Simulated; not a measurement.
# Simulated STM of 2H-VSeTe, 2 layers, 2H stacking, part 3 of 3

What would an STM show on 2H-VSeTe, 2 layers, 2H stacking at several biases?

Plane-wave DFT, PBE-D3(BJ), built-in PAW (the session's first sound run).

So far, work function, upper face (eV): step 3 (images and spectra, PBE D3(BJ)) 5.28; step 4 (another functional: hamiltonian.xc = "lda") 5.50; step 5 (another functional: hamiltonian.xc = "rpbe") 5.19.

**7. Varying the input: efield.amplitude = 0.2**

Another changed input: it repeats the earlier run that gave the images with efield.amplitude to 0.2; its output block differs too.

input.yaml

```yaml
crystal:
  lattice:
    - [3.4187280528, 0.0, 0.0]
    - [-1.7093640264, 2.9607053423, 0.0]
    - [0.0, 0.0, 26.7715624632]
  atoms:
    - { symbol: Te, position: [0.3333333333, 0.6666666667, 0.3175010802], spin: -0.04 }
    - { symbol: V, position: [0.0, 0.0, 0.3862942269], spin: 0.72 }
    - { symbol: Se, position: [0.3333333333, 0.6666666667, 0.4418520701], spin: -0.02 }
    - { symbol: Te, position: [0.0, 0.0, 0.5576188412], spin: 0.05 }
    - { symbol: V, position: [0.3333333333, 0.6666666667, 0.6264475786], spin: -0.85 }
    - { symbol: Se, position: [0.0, 0.0, 0.6824989198], spin: 0.02 }
magnetization:
  spin_polarized: true
kpoints:
  mp_grid: { grid: [24, 24, 1] }
hamiltonian:
  xc: pbe
  dispersion: d3bj
scf:
  occupations: { method: fermi_dirac, width: 0.05 }
  convergence: { dr2_threshold: 1.0e-09 }
  n_extra_bands: 13
efield:
  axis: 3
  dipole_correction: true
  ramp_position: 0.97
  ramp_width: 0.06
  amplitude: 0.2
output:
  band_densities: [{ e_range: [-2.0, 0] }, { e_range: [0, 2.0] }]
  write_potential: true
  write_density: true
  volumetric_format: npy
```

Started as:

```bash
dft run input.yaml --threads 4 --pin off --max-ram 6144MiB --backend cpu --events-out ev --progress --plain --runs-dir out
```

It took 75 s on 4 threads of Arm Neoverse V2, shared host; peak memory 2.1 GiB; 4.9 min of CPU time.

Numbers from this step:

```yaml
energy_at_zero_smearing: -30728.3353 eV
total_moment: -0.1660 μB
site_moments: -0.04144, 0.7195, -0.02035, 0.04962, -0.8483, 0.01649 μB
dipole_along_the_normal: 0.1077 e·Å
decay_constant_at_minus_2_v: 1.395 Å⁻¹
decay_constant_at_plus_2_v: 1.159 Å⁻¹
```

Tip height over the top atom over a1 and a2. Constant current at the density 1.667e-04 e/Å^3, sample bias -2 V.

Values in Å, 12 rows by 16 columns, each cell a mean:
```
3.20 3.18 3.14 3.10 3.03 2.96 2.88 2.84 2.85 2.90 2.99 3.05 3.11 3.15 3.19 3.20
3.16 3.13 3.08 3.03 2.94 2.87 2.81 2.80 2.85 2.92 3.00 3.06 3.12 3.15 3.17 3.17
3.09 3.06 2.99 2.93 2.84 2.78 2.74 2.77 2.85 2.92 3.00 3.05 3.10 3.12 3.13 3.12
3.01 2.96 2.89 2.82 2.75 2.71 2.72 2.77 2.85 2.91 2.98 3.02 3.05 3.07 3.06 3.05
2.91 2.87 2.81 2.77 2.73 2.72 2.75 2.79 2.85 2.90 2.94 2.97 2.99 2.99 2.98 2.96
2.86 2.84 2.82 2.81 2.80 2.81 2.82 2.83 2.86 2.88 2.90 2.91 2.92 2.91 2.90 2.88
2.89 2.90 2.91 2.91 2.91 2.90 2.89 2.88 2.87 2.86 2.86 2.85 2.86 2.86 2.87 2.88
2.98 3.00 3.01 3.01 3.00 2.98 2.95 2.92 2.88 2.85 2.83 2.83 2.85 2.87 2.91 2.94
3.07 3.09 3.09 3.09 3.06 3.04 2.99 2.94 2.89 2.85 2.84 2.85 2.89 2.94 2.99 3.03
3.14 3.15 3.15 3.13 3.10 3.06 3.00 2.94 2.88 2.86 2.86 2.90 2.97 3.02 3.08 3.11
3.19 3.19 3.17 3.15 3.10 3.06 2.98 2.93 2.88 2.87 2.91 2.96 3.03 3.09 3.14 3.17
3.20 3.20 3.17 3.14 3.08 3.02 2.94 2.89 2.86 2.89 2.95 3.01 3.09 3.13 3.18 3.20
```
Columns: a1 from 0 to 0.958; rows upwards: a2 from 0 to 0.958.

Tip height over the top atom over a1 and a2. Constant current at the density 1.500e-04 e/Å^3, sample bias -2 V, tip polarisation 0.4 along the up spin.

Ten even steps from '0' (2.69 Å) to '9' (3.21 Å):
```
999987765432234567789999
999887654322234567889999
998876543222234567889999
888765432111234567888999
877654321111234567788888
776543210001234567778887
665432100001234566777777
554321000001234556666666
443211000011234455666655
332211000112233445555544
322211111122233444444443
322222222222333333333333
333333333333333333333333
344444444433333222223333
455555555444332222223344
566666665544332222233445
677777766554332222334556
778887776654332223345667
888888776654332233456677
899988876654333334566788
999998876654333345667889
999998876544333445678899
999998776543333456778999
999988765433333456788999
```
Columns: a1 from 0 to 0.958; rows upwards: a2 from 0 to 0.958.

Tip height over the top atom over a1 and a2. Constant current at the density 2.158e-04 e/Å^3, sample bias +2 V.

Ten even steps from '_' (2.88 Å) to '@' (3.09 Å):
```
@@@@@@%%%%##**++++==--------==++++**##%%%%@@@@@@
@@@@%%%%##**++====--::::::--====++**##%%%%@@@@@@
@@%%%%##**++====--::::::::--====++**##%%%%@@@@@@
%%%%##**++==--::::......::::--==++**##%%%%@@@@@@
%%##**++==--::::..____..::::--==++**##%%%%%%%%%%
##**++==--::....______....::--==++**####%%%%%%##
**++====::::..________..::::====++**############
++++==--::..__________..::--==++++****######****
++==--::..____________..::--==++++************++
==--::::..__________..::::--==++++**********++++
==--::::............::::--====++++++++++++++++==
----::::::::..::::::::----====++++++++++++++====
==------::::::::------========++++++++++++======
========------==============++++++++++++++======
++++============++++++++++++++++++++++++++++++++
++++++++++++++++++++++++++++++++++++++++++++++++
**********************++++++++++++++++++++******
################******++++++++++++++++++******##
%%%%%%%%%%%%######****++++++++++++++++****######
%%%%%%%%%%%%%%####****++++++++++++++****####%%%%
@@@@@@@@@@%%%%####****++++====++++****####%%%%@@
@@@@@@@@@@%%%%##****++++======++++****##%%%%@@@@
@@@@@@@@@@%%####**++++========++++**####%%@@@@@@
@@@@@@@@%%%%##**++++====--====++++**##%%%%@@@@@@
```
Columns: a1 from 0 to 0.958; rows upwards: a2 from 0 to 0.958.

Tip height over the top atom over a1 and a2. Constant current at the density 1.855e-04 e/Å^3, sample bias +2 V, tip polarisation 0.4 along the up spin.

Ten even steps from '0' (2.85 Å) to '9' (3.11 Å):
```
999887654433334456788999
998876544322234456788999
988765443222234456788999
887664432111234466788999
876544221001224456788888
765442210001224456778887
654432100001234456777777
544321000001234456667666
443210000001234456666665
432210000012234455565554
332211111122334455555544
332222222223344455555444
333332233333444444444444
444444444444444444444444
444444444444444444444444
555565555555544444445555
666666666655544444455566
777777776655544444555667
888888776665544445566677
888888877655544455567788
999998876655444455667889
999998876654444456678899
999998776544444456778999
999988765443334456788999
```
Columns: a1 from 0 to 0.958; rows upwards: a2 from 0 to 0.958.

Site moment by atom:

```tsv
atom	site moment (μB)
Te1	-0.041
V2	0.719
Se3	-0.020
Te4	0.050
V5	-0.848
Se6	0.016
```

```tsv
quantity	this run	earlier run	difference
dipole along the normal (e·Å)	0.1077	-0.02970	0.14
total moment (μB)	-0.1660	-0.1623	-0.0038
decay constant at -2 V (Å⁻¹)	1.395	1.325	0.070
corrugation at -2 V, setpoint from 3 Å (Å)	0.5118	0.5199	-0.0081
corrugation at -2 V, setpoint from 3 Å, polarised tip (Å)	0.5197	0.5284	-0.0087
decay constant at +2 V (Å⁻¹)	1.159	1.076	0.083
corrugation at +2 V, setpoint from 3 Å (Å)	0.2074	0.2079	-5.0e-4
```

The applied field differs between the two, so the dipoles differ in any case.

Besides the dipole, what moves beyond 0.01 in its unit (for the dipole 0.5 % and 5e-5 e·Å, for corrugations under 0.1 Å a tenth of their size): decay constant at +2 V (+0.0834 Å⁻¹) and decay constant at -2 V (+0.0697 Å⁻¹).

**8. Results**

```yaml
work_function: 5.28 eV
filled_states_sample_bias_minus_1p2_v_setpoint_the_mean_density_at_3_a: corrugation 0.51 Å, highest over Se
filled_states_sample_bias_minus_1p2_v_setpoint_the_mean_density_at_5_a: corrugation 0.089 Å, highest over Se
filled_states_sample_bias_minus_2_v_setpoint_the_mean_density_at_3_a: corrugation 0.52 Å, highest over Se
filled_states_sample_bias_minus_2_v_setpoint_the_mean_density_at_5_a: corrugation 0.10 Å, highest over Se
filled_states_sample_bias_minus_2p8_v_setpoint_the_mean_density_at_3_a: corrugation 0.43 Å, highest over Se
filled_states_sample_bias_minus_2p8_v_setpoint_the_mean_density_at_5_a: corrugation 0.094 Å, highest over Se
empty_states_sample_bias_plus_1p2_v_setpoint_the_mean_density_at_3_a: corrugation 0.34 Å, highest over Se
empty_states_sample_bias_plus_1p2_v_setpoint_the_mean_density_at_5_a: corrugation 0.052 Å, highest over Se
empty_states_sample_bias_plus_2_v_setpoint_the_mean_density_at_3_a: corrugation 0.21 Å, highest over Se
empty_states_sample_bias_plus_2_v_setpoint_the_mean_density_at_5_a: corrugation 0.026 Å, highest over Se
empty_states_sample_bias_plus_2p8_v_setpoint_the_mean_density_at_3_a: corrugation 0.16 Å, highest over Se
empty_states_sample_bias_plus_2p8_v_setpoint_the_mean_density_at_5_a: corrugation 0.022 Å, highest over Se
```

In words: The bright spots lie over Se in the filled states and over Se in the empty states, with corrugations from 0.022 to 0.52 Å. Between 3 and 5 Å the density falls as exp(−2κz) with κ from 1.02 to 1.35 Å⁻¹, so the current drops by a factor of 7.7 to 15 per ångström. A spin-polarised tip changes the corrugation; over all biases run the largest change is from 0.21 to 0.26 Å. The Tersoff-Hamann model takes an s-wave tip and leaves out forces between tip and sample. The magnetic order is the one reached from the typed start; other orders were not compared. Spin-orbit coupling is left out, which matters for the bands of elements this heavy.

[Logs are printed without paths, hosts, clocks, repeated set-up lines and the standing remarks that a program may print on its own settings, such as how far it seeks lower states.]

[Hosts, paths, dates, database ids (printed as entryN), source tags and the programs' standing remarks are cut or masked in the printed files.]
